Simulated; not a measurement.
# Simulated STM of Cu(111)-(√3×√3)R30°-H, hcp site, part 3 of 3

What would an STM show on Cu(111)-(√3×√3)R30°-H, hcp site at several biases?

Plane-wave DFT, PBE, built-in PAW (the session's first sound run).

So far, work function, upper face (eV): step 2 (relaxation) 4.79; step 3 (band densities for the images) 4.78.

## Step 4: A changed input

Level of this step: plane-wave DFT, PBE, built-in PAW; Tersoff-Hamann images.

A run with a changed input: it repeats the earlier run that gave the images with kpoints.mp_grid.grid from [18, 18, 1] to [4, 4, 1]; its output block differs too.

Contents of input.yaml:

```yaml
crystal:
  lattice:
    - [4.4213289857, 0.0, 0.0]
    - [2.2106644929, 3.8289832201, 0.0]
    - [0.0, 0.0, 24.0215722815]
  atoms:
    - { symbol: Cu, position: [-1.7e-09, 0.0, 0.3538486116] }
    - { symbol: Cu, position: [0.333333335, 0.3333333317, 0.3538486116] }
    - { symbol: Cu, position: [0.6666666667, 0.6666666683, 0.3538486116] }
    - { symbol: Cu, position: [0.0, 0.6666666667, 0.4406137262] }
    - { symbol: Cu, position: [0.3333333333, 0.0, 0.4406137262] }
    - { symbol: Cu, position: [0.6666666667, 0.3333333333, 0.4406137262] }
    - { symbol: Cu, position: [0.0, 0.3333333333, 0.5287801761] }
    - { symbol: Cu, position: [0.3333333333, 0.6666666667, 0.5287801761] }
    - { symbol: Cu, position: [0.6666666667, 0.0, 0.5257835282] }
    - { symbol: Cu, position: [-0.0043883786, 0.0, 0.6156404244] }
    - { symbol: Cu, position: [0.3377217119, 0.3289449548, 0.6156404244] }
    - { symbol: Cu, position: [0.6666666667, 0.6710550452, 0.6156404244] }
    - { symbol: H, position: [0.6666666667, 1.0, 0.6551481417] }
kpoints:
  mp_grid: { grid: [4, 4, 1] }
hamiltonian:
  xc: pbe
scf:
  occupations: { method: fermi_dirac, width: 0.05 }
  convergence: { dr2_threshold: 1.0e-09 }
  n_extra_bands: 26
efield:
  axis: 3
  dipole_correction: true
  ramp_position: 0.97
  ramp_width: 0.06
output:
  band_densities: [{ e_range: [-1.0, 0] }, { e_range: [0, 1.0] }]
  write_potential: true
  write_density: true
  volumetric_format: npy
basis:
  ecutwfc: "600 eV"
```

Launch:

```bash
$ dft run input.yaml --threads 4 --pin off --max-ram 6144MiB --backend cpu --events-out ev --progress --plain --runs-dir out
```

Numbers of over 12 decimals in the logs are rounded to 6 here.

The program printed:

```text
[...]
Crystal: 13 atoms, lattice volume = 406.666 Å³
Basis set: ecut = 600 eV, 13577 PW (Γ)
Bands: 141, of which v1, the nominal top of the filled ones, is band 115 counted from 1 (114 counted from 0)
Symmetry: 6 space group operations
[...]
k-points: 4 of 16 (time reversal used)
[...]
SCF iter   1: F=—  HF=-79515.528479 eV  |F-HF|=—  |Δ(HF+E_count)|=         —  Δρ=2.95e-3  dr2=2.59e-1  ethr=1.77e-3  p=0.028 e·Å  D=1.26e-2 V/Å  ΔV_dip=-0.30 eV  dr2_dipole=8.73e-2  V_vac-E_F(+/−)=4.38/4.68 eV  ⟨swp⟩=6.8  Hψ=2356  notcnv=0  defer=44
[...]
SCF iter  13: F=-79515.526879 eV  HF=-79515.526879 eV  |F-HF|=6.84e-10  |Δ(HF+E_count)|=   2.78e-9  Δρ=1.91e-7  dr2=8.45e-11  ethr=1.00e-12  p=-0.003 e·Å  D=-1.29e-3 V/Å  ΔV_dip=0.03 eV  dr2_dipole=1.60e-12  V_vac-E_F(+/−)=4.69/4.66 eV  ⟨swp⟩=14.5  Hψ=2707  notcnv=0
SCF 1 converged in 13 iterations: F = -79515.526879 eV  dr2 = 8.45e-11
[...]
SCF converged after 13 iterations
Free energy (F): -79515.526879 eV
[...]
Internal energy: -79515.515477 eV  (E = F + TS)
E sigma→0 (E₀):  -79515.521178 eV
Entropy (-TS):   -0.011402 eV (-0.877 meV/atom)
Fermi energy:    2.916106 eV
Dipole field:    D = -0.001294 V/Å  (p = -0.002907 e·Å, saw-weighted, corrected)
Work function:   Φ+ = 4.6902 eV   Φ− = 4.6592 eV
[...]
--- Band table (eV) ---
  k-point 0: bands = [... 111 lower, 1.2543, 2.2347, 5.3883, 6.2801, 6.2801, 6.4873, 6.4873, 6.5236, ... 22 higher]
  k-point 1: bands = [... 111 lower, 2.0513, 2.7095, 3.1008, 3.5469, 3.9819, 4.3496, 4.6175, 4.9856, ... 22 higher]
  k-point 2: bands = [... 111 lower, 1.5114, 1.7646, 2.1252, 2.4907, 3.1753, 3.7540, 4.1492, 4.1536, ... 22 higher]
  k-point 3: bands = [... 111 lower, 1.6321, 1.6570, 1.8316, 1.9070, 2.7024, 3.2153, 3.4465, 4.8786, ... 22 higher]
--- Band densities, each state counted as filled ---
  window                                       electrons  max residual (eV)  cut levels
  e_range: [-1, 0]                              3.125000             2.3e-6           0
  e_range: [0, 1]                               3.750000             3.5e-4           0
```

Run time: 9.9 s. Hardware: 4 threads of AMD EPYC 9R14 (Zen 4), shared host; peak memory 1.8 GiB.

```
                                  quantity   this run  earlier run  difference
            work function, upper face (eV)      4.690        4.779      -0.089
             dipole along the normal (e·Å)  -0.002907     0.001473     -0.0044
              decay constant at -1 V (Å⁻¹)      1.259        1.268     -0.0083
corrugation at -1 V, setpoint from 3 Å (Å)     0.2481       0.1995       0.049
              decay constant at +1 V (Å⁻¹)      1.179        1.183     -0.0042
corrugation at +1 V, setpoint from 3 Å (Å)    0.02414      0.01763      0.0065
```

What moves beyond 0.01 in its unit (for the dipole 0.5 % and 5e-5 e·Å, for corrugations under 0.1 Å a tenth of their size): dipole along the normal (-0.00438 e·Å), work function, upper face (-0.0888 eV), corrugation at -1 V, setpoint from 3 Å (+0.0487 Å) and corrugation at +1 V, setpoint from 3 Å (+0.00651 Å).

The change shows in the results, which are not taken further.

## Step 5: Varying the input

Another changed input: it repeats the earlier run that gave the images with scf.mixing.preconditioner to kerker; its output block differs too.

input.yaml, as its differences from that of step 4:

```diff
@@ -20,3 +20,3 @@
 kpoints:
-  mp_grid: { grid: [4, 4, 1] }
+  mp_grid: { grid: [18, 18, 1] }
 hamiltonian:
@@ -27,2 +27,3 @@
   n_extra_bands: 26
+  mixing: { preconditioner: kerker }
 efield:
```

The program printed:

```text
scf.n_extra_bands = 26 over 115 filled bands (N_el = 229.0): the run solves 141 bands
Engine: dft, x86_64-unknown-linux-gnu
Pseudopotentials: kind: paw
Pseudopotential: Cu, paw, valence charge 19, recommended cutoff 420 eV (normal), Cu.paw
Pseudopotential: H, paw, valence charge 1, recommended cutoff 420 eV (normal), H.paw
Functional definition: PBE
  parameter kappa = 0.804
  parameter beta = 0.066725
  exchange = pbe_x(kappa = kappa, mu = beta*pi^2/3)
  correlation = pbe_c(beta = beta)
Crystal: 13 atoms, lattice volume = 406.666 Å³
Basis set: ecut = 600 eV, 13577 PW (Γ)
Bands: 141, of which v1, the nominal top of the filled ones, is band 115 counted from 1 (114 counted from 0)
Symmetry: 6 space group operations
Space group: P31m (ITA 157), of the structure as read, at distance tolerance 7.4e-5 Å
k-points: 37 of 324 (time reversal used)
Non-local potential: Cu, projectors of the file, l = 0: 3, l = 1: 2, l = 2: 3, l = 3: 1
Non-local potential: H, projectors of the file, l = 0: 2, l = 1: 1
PAW form: soft (Blöchl's): semilocal exchange-correlation on the pseudo side does not see the compensation charge
PAW one-centre angular grid: Cu, 590 points (default); XC on 64 Gauss nodes
PAW one-centre angular grid: H, 110 points (default); XC on 64 Gauss nodes
Initial density: superposition of atomic densities (neutral atoms: chi_scale 0, normalization atom), corrected by the library's trained network
Initial wavefunctions: pseudopotential atomic-orbital guess
Functional: x = pbe(κ = 0.804, μ = 0.219515), c = pbe(β = 0.066725)
SCF iter   1: F=—  HF=-79515.453940 eV  |F-HF|=—  |Δ(HF+E_count)|=         —  Δρ=2.44e-3  dr2=1.84e-1  ethr=1.77e-3  p=0.028 e·Å  D=1.26e-2 V/Å  ΔV_dip=-0.30 eV  dr2_dipole=3.19e-2  V_vac-E_F(+/−)=4.44/4.74 eV  ⟨swp⟩=6.5  Hψ=21298  notcnv=0  defer=476
efield: sawtooth ramp at fractional position 0.9700 (set: `efield.ramp_position`, or a place that a band, a saddle search or an elastic batch's reference lends), width 0.0600; the density the first Hamiltonian is built on has a dipole p = 0.028 e·Å; the dipole correction subtracts the counter field D = 1.26e-2 V/Å, which shifts the + side's vacuum level by -0.30 eV against the − side's; the planar-averaged density in the ramp window peaks in size at 3.4e-5 e/Å³
SCF iter   2: F=—  HF=-79515.461715 eV  |F-HF|=—  |Δ(HF+E_count)|=   7.77e-3  Δρ=2.33e-3  dr2=8.06e-2  ethr=8.04e-5  p=0.028 e·Å  D=1.26e-2 V/Å  ΔV_dip=-0.30 eV  dr2_dipole=1.25e-2  V_vac-E_F(+/−)=4.46/4.76 eV  ⟨swp⟩=2.4  Hψ=9152  notcnv=0  defer=658  κ⁻¹=1.0e0(r=1)
SCF iter   3: F=—  HF=-79515.468431 eV  |F-HF|=—  |Δ(HF+E_count)|=   6.72e-3  Δρ=5.04e-3  dr2=1.61e-1  ethr=3.52e-5  p=0.028 e·Å  D=1.25e-2 V/Å  ΔV_dip=-0.30 eV  dr2_dipole=2.50e-2  V_vac-E_F(+/−)=4.45/4.75 eV  ⟨swp⟩=2.0  Hψ=7194  notcnv=0  defer=658  κ⁻¹=8.7e-2(r=2)
[...]
SCF iter   7: F=—  HF=-79515.450638 eV  |F-HF|=—  |Δ(HF+E_count)|=   5.47e-4  Δρ=2.99e-4  dr2=2.70e-3  ethr=1.70e-6  p=0.027 e·Å  D=1.21e-2 V/Å  ΔV_dip=-0.29 eV  dr2_dipole=8.04e-4  V_vac-E_F(+/−)=4.48/4.78 eV  ⟨swp⟩=1.6  Hψ=4739  notcnv=0  defer=658  κ⁻¹=3.8e-4(r=6)
SCF iter   8: F=—  HF=-79515.450199 eV  |F-HF|=—  |Δ(HF+E_count)|=   4.39e-4  Δρ=8.95e-4  dr2=3.56e-3  ethr=1.18e-6  p=0.027 e·Å  D=1.19e-2 V/Å  ΔV_dip=-0.29 eV  dr2_dipole=9.35e-4  V_vac-E_F(+/−)=4.50/4.78 eV  ⟨swp⟩=2.3  Hψ=7096  notcnv=0  defer=658  κ⁻¹=6.3e-5(r=7)
SCF iter   9: F=—  HF=-79515.450749 eV  |F-HF|=—  |Δ(HF+E_count)|=   5.50e-4  Δρ=3.19e-4  dr2=1.55e-3  ethr=1.18e-6  p=0.026 e·Å  D=1.18e-2 V/Å  ΔV_dip=-0.28 eV  dr2_dipole=9.28e-4  V_vac-E_F(+/−)=4.51/4.79 eV  ⟨swp⟩=2.0  Hψ=7074  notcnv=0  defer=658  κ⁻¹=2.2e-5(r=8)
[...]
SCF iter  94: F=—  HF=-79515.453007 eV  |F-HF|=—  |Δ(HF+E_count)|=   3.01e-8  Δρ=3.10e-6  dr2=6.80e-8  ethr=2.86e-11  p=0.001 e·Å  D=6.47e-4 V/Å  ΔV_dip=-0.02 eV  dr2_dipole=1.14e-10  V_vac-E_F(+/−)=4.78/4.79 eV  ⟨swp⟩=3.1  Hψ=7082  notcnv=0  defer=681  κ⁻¹=1.4e-4(r=8)
SCF iter  95: F=—  HF=-79515.453007 eV  |F-HF|=—  |Δ(HF+E_count)|=   2.17e-7  Δρ=4.16e-6  dr2=9.84e-8  ethr=2.86e-11  p=0.001 e·Å  D=6.39e-4 V/Å  ΔV_dip=-0.02 eV  dr2_dipole=1.06e-10  V_vac-E_F(+/−)=4.78/4.79 eV  ⟨swp⟩=2.6  Hψ=7031  notcnv=0  defer=681  κ⁻¹=1.7e-4(r=8)
SCF iter  96: F=—  HF=-79515.453007 eV  |F-HF|=—  |Δ(HF+E_count)|=   3.83e-7  Δρ=4.65e-6  dr2=8.12e-8  ethr=2.86e-11  p=0.001 e·Å  D=6.45e-4 V/Å  ΔV_dip=-0.02 eV  dr2_dipole=5.82e-10  V_vac-E_F(+/−)=4.78/4.79 eV  ⟨swp⟩=3.1  Hψ=7506  notcnv=0  defer=681  κ⁻¹=6.7e-4(r=8)
SCF iter  97: F=—  HF=-79515.453007 eV  |F-HF|=—  |Δ(HF+E_count)|=   2.00e-8  Δρ=1.97e-6  dr2=2.72e-8  ethr=2.86e-11  p=0.001 e·Å  D=6.26e-4 V/Å  ΔV_dip=-0.02 eV  dr2_dipole=2.59e-9  V_vac-E_F(+/−)=4.78/4.79 eV  ⟨swp⟩=2.5  Hψ=6547  notcnv=0  defer=681  κ⁻¹=2.9e-3(r=8)
SCF iter  98: F=—  HF=-79515.453007 eV  |F-HF|=—  |Δ(HF+E_count)|=   2.72e-7  Δρ=1.40e-6  dr2=2.11e-8  ethr=1.19e-11  p=0.001 e·Å  D=6.17e-4 V/Å  ΔV_dip=-0.01 eV  dr2_dipole=3.78e-9  V_vac-E_F(+/−)=4.78/4.79 eV  ⟨swp⟩=13.9  Hψ=22241  notcnv=0  κ⁻¹=6.7e-4(r=8)
SCF iter  99: F=—  HF=-79515.453007 eV  |F-HF|=—  |Δ(HF+E_count)|=   3.57e-7  Δρ=7.40e-7  dr2=1.68e-8  ethr=9.19e-12  p=0.001 e·Å  D=6.10e-4 V/Å  ΔV_dip=-0.01 eV  dr2_dipole=6.00e-9  V_vac-E_F(+/−)=4.78/4.79 eV  ⟨swp⟩=4.9  Hψ=15745  notcnv=0  κ⁻¹=4.4e-4(r=8)
SCF iter 100: F=—  HF=-79515.453007 eV  |F-HF|=—  |Δ(HF+E_count)|=   2.32e-8  Δρ=7.60e-7  dr2=1.57e-8  ethr=7.34e-12  p=0.001 e·Å  D=6.12e-4 V/Å  ΔV_dip=-0.01 eV  dr2_dipole=5.53e-9  V_vac-E_F(+/−)=4.78/4.79 eV  ⟨swp⟩=3.2  Hψ=12588  notcnv=0  κ⁻¹=2.0e-4(r=8)
Error: did not converge after 100 iterations: dr2 = 1.57e-8 (threshold 1.00e-9), under the density mixer `broyden`, which `scf.mixing.algorithm: auto` chose by the deck's other keys (type `scf.mixing.algorithm: broyden` to keep it); raise `scf.max_iter`, which need not help a stalled SCF, or adjust the mixing (`scf.mixing`) or, under a smearing, its width (`scf.occupations.width`, in either direction: another width is another result); this SCF holds its density and magnetisation to the symmetry operations that it keeps, and cannot end on a state that breaks one of them: if the state sought breaks one, re-run with `crystal.symmetry.detect: [rest of the remark cut]
```

The job ended after 4.6 min (4 threads; peak memory 3.5 GiB).

Residual by cycle:

cycle, log10 residual and a bar from the least value:
```
        1       -0.7 ##############################
       10       -3.0 ####################
       19       -3.1 ####################
       28       -3.4 ###################
       37       -4.2 ###############
       46       -4.6 ##############
       55       -4.8 #############
       64       -4.9 ############
       73       -6.2 #######
       82       -6.9 ####
       91       -7.1 ###
      100       -7.8
```

No converged result was reached; the numbers in the log don't describe the system.

After 100 cycles the residual stands at 1.6e-8, still falling.

The program's message: “Error: did not converge after 100 iterations: dr2 = 1.57e-8 (threshold 1.00e-9), under the density mixer `broyden`, which `scf.mixing.algorithm: auto` chose by the deck's other keys (type `scf.mixing. …”

## Step 6: Summary of results

| Property | Result |
| --- | --- |
| work function | 4.78 eV |
| filled states, sample bias -0.3 V, setpoint the mean density at 3 Å | corrugation 0.15 Å, highest over H |
| filled states, sample bias -0.3 V, setpoint the mean density at 5 Å | corrugation 0.053 Å, highest over H |
| filled states, sample bias -1 V, setpoint the mean density at 3 Å | corrugation 0.20 Å, highest over H |
| filled states, sample bias -1 V, setpoint the mean density at 5 Å | corrugation 0.069 Å, highest over H |
| filled states, sample bias -2 V, setpoint the mean density at 3 Å | corrugation 0.16 Å, highest over H |
| filled states, sample bias -2 V, setpoint the mean density at 5 Å | corrugation 0.055 Å, highest over H |
| empty states, sample bias +0.3 V, setpoint the mean density at 3 Å | corrugation 0.017 Å, highest 1.5 Å off the nearest upper atom (Cu) |
| empty states, sample bias +0.3 V, setpoint the mean density at 5 Å | corrugation 0.026 Å, highest 1.5 Å off the nearest upper atom (Cu) |
| empty states, sample bias +1 V, setpoint the mean density at 3 Å | corrugation 0.018 Å, highest 1.5 Å off the nearest upper atom (Cu) |
| empty states, sample bias +1 V, setpoint the mean density at 5 Å | corrugation 0.019 Å, highest 1.5 Å off the nearest upper atom (Cu) |
| empty states, sample bias +2 V, setpoint the mean density at 3 Å | corrugation 0.091 Å, highest 1.5 Å off the nearest upper atom (Cu) |
| empty states, sample bias +2 V, setpoint the mean density at 5 Å | corrugation 0.043 Å, highest 1.5 Å off the nearest upper atom (Cu) |

The bright spots lie over H in the filled states and over a site between the upper atoms in the empty states, with corrugations from 0.017 to 0.20 Å. Between 3 and 5 Å the density falls as exp(−2κz) with κ from 1.06 to 1.29 Å⁻¹, so the current drops by a factor of 8.4 to 13 per ångström. The Tersoff-Hamann model takes an s-wave tip and leaves out forces between tip and sample. The in-plane cell was held at the value typed in, not relaxed.

[Logs are printed without paths, hosts, clocks, repeated set-up lines and the standing remarks that a program may print on its own settings, such as how far it seeks lower states.]

[Hosts, paths, dates, database ids (printed as entryN), source tags and the programs' standing remarks are cut or masked in the printed files.]
